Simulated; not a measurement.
**The stack of 2H-WS2 under 2H-MoS2, shifted by two thirds of the diagonal under a gate**

Wanted: Fermi level and gate voltage of the stack of 2H-WS2 under 2H-MoS2, shifted by two thirds of the diagonal as it is charged.

Calculated with an electronic-structure code; plane-wave DFT, PBE-D3(BJ), built-in PAW.

### Step 1. Starting point

The cell holds 6 atoms: 4 S, 1 W and 1 Mo. Its edges and angles: a = 3.180 Å, b = 3.180 Å, c = 50.438 Å, α = 90.0°, β = 90.0°, γ = 120.0°. Regions: layer 1: 2H-WS2, 3 atoms (2 S and 1 W); layer 2: 2H-MoS2, 3 atoms (2 S and 1 Mo). Vacuum lies along c.

### Step 2. Relaxing the slab

The starting cell is a guess, so the in-plane lattice and the atoms are relaxed first, with the slab cut off from its images along the normal.

File input.yaml:

```yaml
crystal:
  lattice:
    - [3.18, 0.0, 0.0]
    - [-1.59, 2.753960784, 0.0]
    - [0.0, 0.0, 50.4382179688]
  atoms:
    - { symbol: S, position: [0.3333333333, 0.6666666667, 0.4034638974] }
    - { symbol: W, position: [0.0, 0.0, 0.4379181304] }
    - { symbol: S, position: [0.3333333333, 0.6666666667, 0.4723723635] }
    - { symbol: S, position: [0.0, 0.0, 0.5318510707] }
    - { symbol: Mo, position: [0.6666666667, 0.3333333333, 0.5641935867] }
    - { symbol: S, position: [0.0, 0.0, 0.5965361026] }
  periodic: [true, true, false]
kpoints:
  mp_grid: { grid: [12, 12, 1] }
hamiltonian:
  xc: pbe
  dispersion: d3bj
scf:
  occupations: { method: fermi_dirac, width: 0.05 }
  convergence: { dr2_threshold: 1.0e-09 }
relax:
  f_tol: 0.004
  max_steps: 90
  cell: {}
output:
  write_potential: true
  write_density: true
  volumetric_format: npy
```

Command:

```sh
dft run input.yaml --threads 8 --pin off --max-ram 12288MiB --backend cpu --events-out ev --progress --plain --runs-dir out
```

Numbers of over 12 decimals in the logs are rounded to 6 here.

What it wrote:

```text
Warning: relax.cell: scf.convergence.dr2_threshold = 1e-9 eV is looser than the 1.54005194372e-10 eV advised for a relaxation that steers and ends on the stress (1e-10 eV for each atom of the cell: 6, times the square of relax.cell.stress_2d_tol = 0.05 N/m over 19.7 Å (the atoms' height at the walk's start and 5 Å past either face), 2.533e-2 GPa, over a crystal's default 0.05). What an SCF threshold leaves in a stress goes as its square root, and in the free energy as the threshold itself, and one threshold admits the most on a small cell: [figures from the program's tests cut] Set scf.convergence.dr2_threshold to 1.54005194372e-10 eV or tighter. [rest of the remark cut]
Engine: dft, aarch64-unknown-linux-gnu
Pseudopotentials: kind: paw
Pseudopotential: S, paw, valence charge 6, recommended cutoff 420 eV (normal), S.paw
Pseudopotential: W, paw, valence charge 14, recommended cutoff 420 eV (normal), W.paw
Pseudopotential: Mo, paw, valence charge 14, recommended cutoff 420 eV (normal), Mo.paw
Functional definition: PBE
  parameter kappa = 0.804
  parameter beta = 0.066725
  exchange = pbe_x(kappa = kappa, mu = beta*pi^2/3)
  correlation = pbe_c(beta = beta)
Crystal: 6 atoms, lattice volume = 441.718 Å³
Basis set: ecut = 420 eV, 8677 PW (Γ), exchange–correlation on 48×48×720 points (8 copies of the dense FFT grid, shifted against one another)
Bands: 32, of which v1, the nominal top of the filled ones, is band 26 counted from 1 (25 counted from 0)
Symmetry: 6 space group operations
Space group: P3m1 (ITA 156), of the structure as read, at distance tolerance 7.6e-5 Å
k-points: 19 of 144 (time reversal used)
Non-local potential: S, projectors of the file, l = 0: 2, l = 1: 2, l = 2: 2
Non-local potential: W, projectors of the file, l = 0: 3, l = 1: 2, l = 2: 2, l = 3: 1
Non-local potential: Mo, projectors of the file, l = 0: 3, l = 1: 2, l = 2: 2, l = 3: 1
PAW form: soft (Blöchl's): semilocal exchange-correlation on the pseudo side does not see the compensation charge
PAW one-centre angular grid: S, 110 points (default); XC on 64 Gauss nodes
PAW one-centre angular grid: W, 590 points (default); XC on 64 Gauss nodes
PAW one-centre angular grid: Mo, 590 points (default); XC on 64 Gauss nodes
Initial density: superposition of atomic densities (neutral atoms: chi_scale 0, normalization atom), corrected by the library's trained network
Initial wavefunctions: pseudopotential atomic-orbital guess
Functional: x = pbe(κ = 0.804, μ = 0.219515), c = pbe(β = 0.066725)
SCF iter   1: F=—  HF=-18955.784257 eV  |F-HF|=—  |Δ(HF+E_count)|=         —  Δρ=2.82e-3  dr2=1.06e-1  ethr=1.77e-3  ⟨swp⟩=15.0  Hψ=4711  notcnv=0
preconditioner: auto → Resta (q_TF=auto, 1.910 Å⁻¹)  ε∞=3.0  [insulator: Δε(μ)=1.257 eV  Ē_g=7.574 eV  σ=0.050 eV  W_gap=1.00  n_scr=30 (ndim 8)  ℏωp=10.6 eV  f_vac=0.732  D(μ)=0.00/eV (n_scr^D=0)  ε∞_Penn≈3.0  vacuum switching on, ρ_ref=4.2e-3 e/Å³]
SCF iter   2: F=—  HF=-18955.802444 eV  |F-HF|=—  |Δ(HF+E_count)|=   1.82e-2  Δρ=2.50e-3  dr2=1.93e-1  ethr=2.03e-4  ⟨swp⟩=4.2  Hψ=1400  notcnv=0  defer=16
SCF iter   3: F=—  HF=-18955.787581 eV  |F-HF|=—  |Δ(HF+E_count)|=   1.49e-2  Δρ=1.38e-3  dr2=3.33e-3  ethr=2.03e-4  ⟨swp⟩=3.2  Hψ=948  notcnv=0  defer=16
SCF iter   4: F=—  HF=-18955.792769 eV  |F-HF|=—  |Δ(HF+E_count)|=   5.19e-3  Δρ=5.70e-4  dr2=5.61e-3  ethr=6.41e-6  ⟨swp⟩=3.4  Hψ=1506  notcnv=0  defer=16
SCF iter   5: F=—  HF=-18955.792257 eV  |F-HF|=—  |Δ(HF+E_count)|=   5.12e-4  Δρ=1.42e-4  dr2=3.13e-4  ethr=6.41e-6  ⟨swp⟩=2.8  Hψ=944  notcnv=0  defer=15
SCF iter   6: F=—  HF=-18955.792267 eV  |F-HF|=—  |Δ(HF+E_count)|=   1.00e-5  Δρ=7.80e-5  dr2=1.52e-4  ethr=6.02e-7  ⟨swp⟩=3.5  Hψ=1291  notcnv=0  defer=15
SCF iter   7: F=—  HF=-18955.792256 eV  |F-HF|=—  |Δ(HF+E_count)|=   1.12e-5  Δρ=3.21e-5  dr2=1.99e-5  ethr=2.93e-7  ⟨swp⟩=3.0  Hψ=980  notcnv=0  defer=15
SCF iter   8: F=—  HF=-18955.792273 eV  |F-HF|=—  |Δ(HF+E_count)|=   1.67e-5  Δρ=1.45e-5  dr2=2.92e-6  ethr=3.82e-8  ⟨swp⟩=2.4  Hψ=946  notcnv=0  defer=14
SCF iter   9: F=—  HF=-18955.792140 eV  |F-HF|=—  |Δ(HF+E_count)|=   1.33e-4  Δρ=1.04e-5  dr2=1.40e-6  ethr=5.61e-9  ⟨swp⟩=3.4  Hψ=1231  notcnv=0  defer=14
SCF iter  10: F=—  HF=-18955.792140 eV  |F-HF|=—  |Δ(HF+E_count)|=   3.25e-8  Δρ=2.70e-6  dr2=6.33e-8  ethr=2.69e-9  ⟨swp⟩=2.8  Hψ=965  notcnv=0  defer=14
SCF iter  11: F=—  HF=-18955.792140 eV  |F-HF|=—  |Δ(HF+E_count)|=   8.30e-9  Δρ=1.25e-6  dr2=3.06e-8  ethr=1.22e-10  ⟨swp⟩=3.5  Hψ=1416  notcnv=0  defer=14
SCF iter  12: F=—  HF=-18955.792140 eV  |F-HF|=—  |Δ(HF+E_count)|=  9.09e-10  Δρ=5.55e-7  dr2=7.48e-9  ethr=5.88e-11  ⟨swp⟩=2.6  Hψ=837  notcnv=0  defer=14
SCF iter  13: F=-18955.792140 eV  HF=-18955.792140 eV  |F-HF|=1.26e-9  |Δ(HF+E_count)|=  5.20e-10  Δρ=1.58e-7  dr2=1.50e-10  ethr=1.92e-12  ⟨swp⟩=11.4  Hψ=5696  notcnv=0
SCF 1 converged in 13 iterations: F = -18955.792140 eV  dr2 = 1.50e-10
  greatest PAW one-centre occupation: 1.000 electrons in one spin orbital (limit 2), on the W atom at site 1 (counted from 0), in its partial waves of l = 0
relax step   1: F+E_penalty+E_count = -18955.79214034 eV  Δ(F+E_penalty+E_count) = +0.000e0 eV  max|allowed force component| = 2.684e0 eV/Å  Δτ_max = 0.0000 Å  P = -10.199 N/m  Ω = 441.718 Å³  fix = [c, alpha, beta]  reactions: c -0.000 N/m  (13 SCF iters, accepted)
Crystal: 6 atoms, lattice volume = 438.181 Å³
Basis set: ecut = 420 eV, 8509 PW (Γ), exchange–correlation on 48×48×720 points (8 copies of the dense FFT grid, shifted against one another)
Initial density: handed on by an earlier stage of this run
Initial wavefunctions: those handed on with the density
iter 1 solved again at ethr=4.64e-4 eV; its pass at ethr=3.10e-3 eV (dr2=2.41e-1 eV) is discarded
SCF iter   1: F=—  HF=-18956.418773 eV  |F-HF|=—  |Δ(HF+E_count)|=         —  Δρ=6.25e-3  dr2=2.85e-1  ethr=4.64e-4  ⟨swp⟩=2.1  Hψ=5128  notcnv=0
eigensolver tolerance schedule calibrated: the retry pair's looser diagonalisation under-reported the residual by θ = 0.15 (0.19/decade); ethr = c·dr2/N_el runs at the constant in force after the calibration composes with the one it found (an armed cap, an earlier calibration), c = 2.9e-2
preconditioner: auto → Resta (q_TF=auto, 1.913 Å⁻¹)  ε∞=2.7  [insulator: Δε(μ)=1.259 eV  Ē_g=8.055 eV  σ=0.050 eV  W_gap=1.00  n_scr=30 (ndim 8)  ℏωp=10.6 eV  f_vac=0.739  D(μ)=0.00/eV (n_scr^D=0)  ε∞_Penn≈2.7  vacuum switching on, ρ_ref=4.7e-3 e/Å³]
SCF iter   2: F=—  HF=-18956.383012 eV  |F-HF|=—  |Δ(HF+E_count)|=   3.58e-2  Δρ=3.48e-3  dr2=1.09e-1  ethr=1.60e-4  ⟨swp⟩=4.2  Hψ=1508  notcnv=0  defer=3
[...]
SCF iter   7: F=—  HF=-18956.400118 eV  |F-HF|=—  |Δ(HF+E_count)|=   5.64e-5  Δρ=9.83e-5  dr2=4.01e-5  ethr=9.85e-7  ⟨swp⟩=3.5  Hψ=1197  notcnv=0  defer=8
SCF iter   8: F=—  HF=-18956.400147 eV  |F-HF|=—  |Δ(HF+E_count)|=   2.88e-5  Δρ=7.19e-5  dr2=4.20e-5  ethr=7.72e-8  ⟨swp⟩=3.4  Hψ=1436  notcnv=0  defer=8
SCF iter   9: F=—  HF=-18956.400145 eV  |F-HF|=—  |Δ(HF+E_count)|=   1.82e-6  Δρ=4.30e-5  dr2=1.06e-5  ethr=7.72e-8  ⟨swp⟩=2.2  Hψ=793  notcnv=0  defer=8
SCF iter  10: F=—  HF=-18956.400135 eV  |F-HF|=—  |Δ(HF+E_count)|=   1.02e-5  Δρ=5.94e-6  dr2=1.71e-7  ethr=2.04e-8  ⟨swp⟩=2.9  Hψ=1160  notcnv=0  defer=8
SCF iter  11: F=—  HF=-18956.400008 eV  |F-HF|=—  |Δ(HF+E_count)|=   1.26e-4  Δρ=1.73e-6  dr2=1.45e-8  ethr=3.30e-10  ⟨swp⟩=4.2  Hψ=1572  notcnv=0  defer=8
SCF iter  12: F=—  HF=-18956.400008 eV  |F-HF|=—  |Δ(HF+E_count)|=   1.21e-8  Δρ=6.44e-7  dr2=5.77e-9  ethr=2.78e-11  ⟨swp⟩=3.3  Hψ=1374  notcnv=0  defer=8
SCF iter  13: F=—  HF=-18956.400008 eV  |F-HF|=—  |Δ(HF+E_count)|=   1.24e-9  Δρ=3.16e-7  dr2=4.43e-9  ethr=1.11e-11  ⟨swp⟩=3.4  Hψ=1253  notcnv=0  defer=8
SCF iter  14: F=-18956.400008 eV  HF=-18956.400008 eV  |F-HF|=1.13e-10  |Δ(HF+E_count)|=  5.64e-10  Δρ=9.36e-8  dr2=1.82e-10  ethr=1.92e-12  ⟨swp⟩=11.5  Hψ=5492  notcnv=0
SCF 3 converged in 14 iterations: F = -18956.400008 eV  dr2 = 1.82e-10
relax step   3: F+E_penalty+E_count = -18956.40000819 eV  Δ(F+E_penalty+E_count) = -3.749e-2 eV  max|allowed force component| = 1.253e-1 eV/Å  Δτ_max = 0.1926 Å  P = +0.278 N/m  Ω = 433.414 Å³  energy of the carried Pulay correction = +2.589e-4 eV  fix = [c, alpha, beta]  reactions: c +0.000 N/m  (14 SCF iters, accepted)
[...]
relax step   4: F+E_penalty+E_count = -18956.40160230 eV  Δ(F+E_penalty+E_count) = -1.594e-3 eV  max|allowed force component| = 4.574e-2 eV/Å  Δτ_max = 0.0143 Å  P = +0.056 N/m  Ω = 434.964 Å³  energy of the carried Pulay correction = +2.102e-4 eV  fix = [c, alpha, beta]  reactions: c +0.000 N/m  (11 SCF iters, accepted)
[...]
relax step   5: F+E_penalty+E_count = -18956.40164093 eV  Δ(F+E_penalty+E_count) = -3.864e-5 eV  max|allowed force component| = 9.852e-4 eV/Å  Δτ_max = 0.0011 Å  P = +0.015 N/m  Ω = 435.032 Å³  energy of the carried Pulay correction = +2.081e-4 eV  fix = [c, alpha, beta]  reactions: c +0.000 N/m  (8 SCF iters, accepted)
Initial wavefunctions: pseudopotential atomic-orbital guess (no wavefunctions were taken with the density)
iter 1 solved again at ethr=1.28e-7 eV; its pass at ethr=3.10e-3 eV (dr2=6.63e-5 eV) is discarded
SCF iter   1: F=—  HF=-18956.401510 eV  |F-HF|=—  |Δ(HF+E_count)|=         —  Δρ=1.16e-5  dr2=8.59e-8  ethr=1.28e-7  ⟨swp⟩=7.2  Hψ=8317  notcnv=0
preconditioner: auto → Resta (q_TF=auto, 1.915 Å⁻¹)  ε∞=2.7  [insulator: Δε(μ)=1.199 eV  Ē_g=8.106 eV  σ=0.050 eV  W_gap=1.00  n_scr=30 (ndim 8)  ℏωp=10.7 eV  f_vac=0.743  D(μ)=0.00/eV (n_scr^D=0)  ε∞_Penn≈2.7  vacuum switching on, ρ_ref=4.8e-3 e/Å³]
SCF iter   2: F=—  HF=-18956.401415 eV  |F-HF|=—  |Δ(HF+E_count)|=   9.47e-5  Δρ=5.77e-6  dr2=2.18e-8  ethr=1.65e-10  ⟨swp⟩=5.1  Hψ=2075  notcnv=0
SCF iter   3: F=—  HF=-18956.401415 eV  |F-HF|=—  |Δ(HF+E_count)|=   1.58e-8  Δρ=1.28e-6  dr2=2.70e-8  ethr=4.19e-11  ⟨swp⟩=3.1  Hψ=1316  notcnv=0
SCF iter   4: F=—  HF=-18956.401415 eV  |F-HF|=—  |Δ(HF+E_count)|=   2.12e-9  Δρ=4.65e-7  dr2=1.70e-9  ethr=4.19e-11  ⟨swp⟩=2.5  Hψ=918  notcnv=0
SCF iter   5: F=-18956.401415 eV  HF=-18956.401415 eV  |F-HF|=2.55e-11  |Δ(HF+E_count)|=  2.69e-10  Δρ=2.18e-7  dr2=2.02e-10  ethr=1.92e-12  ⟨swp⟩=16.5  Hψ=5805  notcnv=0
SCF 6 converged in 5 iterations: F = -18956.401415 eV  dr2 = 2.02e-10
relax step   6: F+E_penalty+E_count = -18956.40141483 eV  Δ(F+E_penalty+E_count) = +2.261e-4 eV  max|allowed force component| = 1.047e-3 eV/Å  Δτ_max = 0.0000 Å  P = +0.018 N/m  Ω = 435.032 Å³  fix = [c, alpha, beta]  reactions: c +0.000 N/m  stress off target by 1.78e-2 N/m on what of the cell is left free  SCF on the basis re-selected at this cell (its energy is not comparable with the rows above)  (5 SCF iters)
basis re-selected at this cell: Δ(F+E_penalty+E_count) = +2.261e-4 eV, ΔP = +0.003 N/m vs the last step (what re-selecting the basis moved, of the pressure what is left beyond the Pulay correction that the steps carried, after the strain that the cell walked since its last selection, with what the two solves' SCF thresholds leave and, on support functions, any second-order correction that the steps lacked; it is no m [...]
WARN: The output density's exchange-correlation potential varies sharply where the density is thin. Do not read a vacuum level from v_tot or v_xc, or from such a field of the output density. On a cell that repeats whose density bears no net charge and no dipole along the vacuum's axis use v_es (v_loc + v_h of the components); under efield.dipole_correction with no amplitude use v_es + v_field, which holds any externa [...]
SCF converged after 5 iterations
Free energy (F): -18956.401415 eV
Harris-Foulkes:  -18956.401415 eV  (|F-HF|=2.55e-11)
Internal energy: -18956.401415 eV  (E = F + TS)
E sigma→0 (E₀):  -18956.401415 eV
Entropy (-TS):   -0.000000 eV (-0.000 meV/atom)
Fermi energy:    -4.735125 eV
--- Per-component energies (eV) ---
  E_band       = -1198.892316
  E_kinetic    = 1323.509838
  E_local      = -255071.904055  (includes V_loc(G=0)·N_el)
  E_nonlocal   = 256.573165
  E_hartree    = 126701.058582
  E_xc         = -841.144176
  E_vxc        = -820.681623  (∫ρ·V_xc dr)
  E_paw        = -14164.719854  (= ΣΔE_a)
  E_vpaw       = -288.504787  (= ΣTr[D̂ρ^β])
  E_aug_tail   = -0.000022  (compensation charges beyond the density's cutoff)
  E_ewald      = 122842.464817
  E_disp       = -2.239711  (pairwise vdW)
  E_smearing   = -0.000000  (= −TS)
  E_closure    = -0.000000  (closes the sum)
  Σ components = -18956.401415   (vs F -18956.401415, Δ=0.00e0)
--- Forces (eV/Å), atoms counted from 1 ---
  atom   1  S      0.00000000     0.00000000    -0.00104625
  atom   2  W      0.00000000     0.00000000     0.00003656
  atom   3  S      0.00000000    -0.00000000     0.00056170
  atom   4  S      0.00000000    -0.00000000    -0.00035849
  atom   5  Mo     0.00000000    -0.00000000     0.00020576
  atom   6  S     -0.00000000    -0.00000000     0.00060352
  max |Σ_I F_I| component: 2.81e-6 eV/Å
--- 2D stress c σ (N/m, compression-positive) ---
        0.017764      -0.000000       0.000000
       -0.000000       0.017764      -0.000000
        0.000000      -0.000000       0.000000
  P = ½ c Tr σ = 0.0178 N/m
--- Band table (eV; the first three rows and the last of 19) ---
  k-point 0: bands = [... 22 lower, -7.3143, -7.2308, -6.1085, -5.3071, -3.0613, -3.0613, -2.8297, -2.8297, ... 2 higher]
  k-point 1: bands = [... 22 lower, -7.2438, -6.8568, -6.1266, -5.4697, -3.1740, -3.0693, -2.9628, -2.9312, ... 2 higher]
  k-point 2: bands = [... 22 lower, -7.2968, -6.8071, -6.2806, -5.9710, -3.5833, -3.3250, -3.2279, -3.0959, ... 2 higher]
  k-point 18: bands = [... 22 lower, -8.2184, -8.0338, -5.8654, -5.7529, -4.1083, -3.8164, -2.8676, -2.5155, ... 2 higher]
  the weakly bound empty levels are not read free of the cell's end (no_gap_told)
--- Relaxed structure (5 steps of the walk, 5 accepted, 1 SCFs on fresh bases) ---
  F+E_penalty+E_count = -18956.40141483 eV   max|allowed force component| = 1.047e-3 eV/Å   (the final SCF, on the basis selected at the relaxed cell)
  cell:  # Å, volume = 435.0319 Å³
    - [3.155843, -8.939982534679e-19, 0]
    - [-1.577921, 2.733040, 0]
    - [0, 0, 50.4382179688]
  atoms:
    - { symbol: S, position: [0.333333, 0.666667, 0.409948] }
    - { symbol: W, position: [-7.669267075341324e-17, 2.0045693500086677e-17, 0.441209] }
    - { symbol: S, position: [0.333333, 0.666667, 0.472425] }
    - { symbol: S, position: [-9.205330394172386e-17, 2.004569350008669e-17, 0.529908] }
    - { symbol: Mo, position: [0.666667, 0.333333, 0.560890] }
    - { symbol: S, position: [-9.979548156697954e-17, 2.0045693500086686e-17, 0.591955] }
```

Run time: 25 s. Hardware: 8 threads of Arm Neoverse V2, shared host; peak memory 1.2 GiB; 3.1 min of CPU time.

Relaxation path:

```csv
step,energy less that of the first step (eV),largest force component (eV/Å),volume (Å³)
1,0.0000,2.6845,441.72
2,-0.5704,0.6073,438.18
3,-0.6079,0.1253,433.41
4,-0.6095,0.0457,434.96
5,-0.6095,0.0010,435.03
6*,-0.6093,0.0010,435.03
```

Relaxation steps marked * repeat the geometry before them on a plane-wave basis chosen anew for their cell, so energy and pressure can jump there.

Forces are held to the 6 operations that the run works with; a distortion that breaks them can't arise in this run.

```csv
cell as run,before,after,change
a (Å),3.180,3.156,-0.8 %
b (Å),3.180,3.156,-0.8 %
```

The atoms that moved most (Å, along periodic axes as changes of fractional coordinates times the final cell, across vacuum about the mean position):

```csv
atom,dx,dy,dz,length
S1,0.000,0.000,0.327,0.327
S6,0.000,0.000,-0.231,0.231
Mo5,0.000,0.000,-0.167,0.167
W2,0.000,0.000,0.166,0.166
S4,0.000,0.000,-0.098,0.098
```

The relaxed structure:

```cif
data_structure
_symmetry_space_group_name_H-M 'P 1'
_symmetry_Int_Tables_number 1
_cell_length_a 3.1558
_cell_length_b 3.1558
_cell_length_c 50.4382
_cell_angle_alpha 90.000
_cell_angle_beta 90.000
_cell_angle_gamma 120.000
_cell_volume 435.03
loop_
_atom_site_label
_atom_site_type_symbol
_atom_site_fract_x
_atom_site_fract_y
_atom_site_fract_z
_atom_site_occupancy
S1 S 0.33333 0.66667 0.40995 1
W2 W 0.00000 0.00000 0.44121 1
S3 S 0.33333 0.66667 0.47243 1
S4 S 0.00000 0.00000 0.52991 1
Mo5 Mo 0.66667 0.33333 0.56089 1
S6 S 0.00000 0.00000 0.59196 1
```

The lattice constant a goes from 3.180 to 3.156 Å.

(Continued in part 2 of 3.)

[Logs are printed without paths, hosts, clocks, repeated set-up lines and the standing remarks that a program may print on its own settings, such as how far it seeks lower states.]

[Hosts, paths, dates, database ids (printed as entryN), source tags and the programs' standing remarks are cut or masked in the printed files.]

[Maps of the electrostatic potential energy from the program leave out the sawtooth potential of an applied field or a dipole correction, so their vacuum need not be flat; planar profiles and work functions include it.]
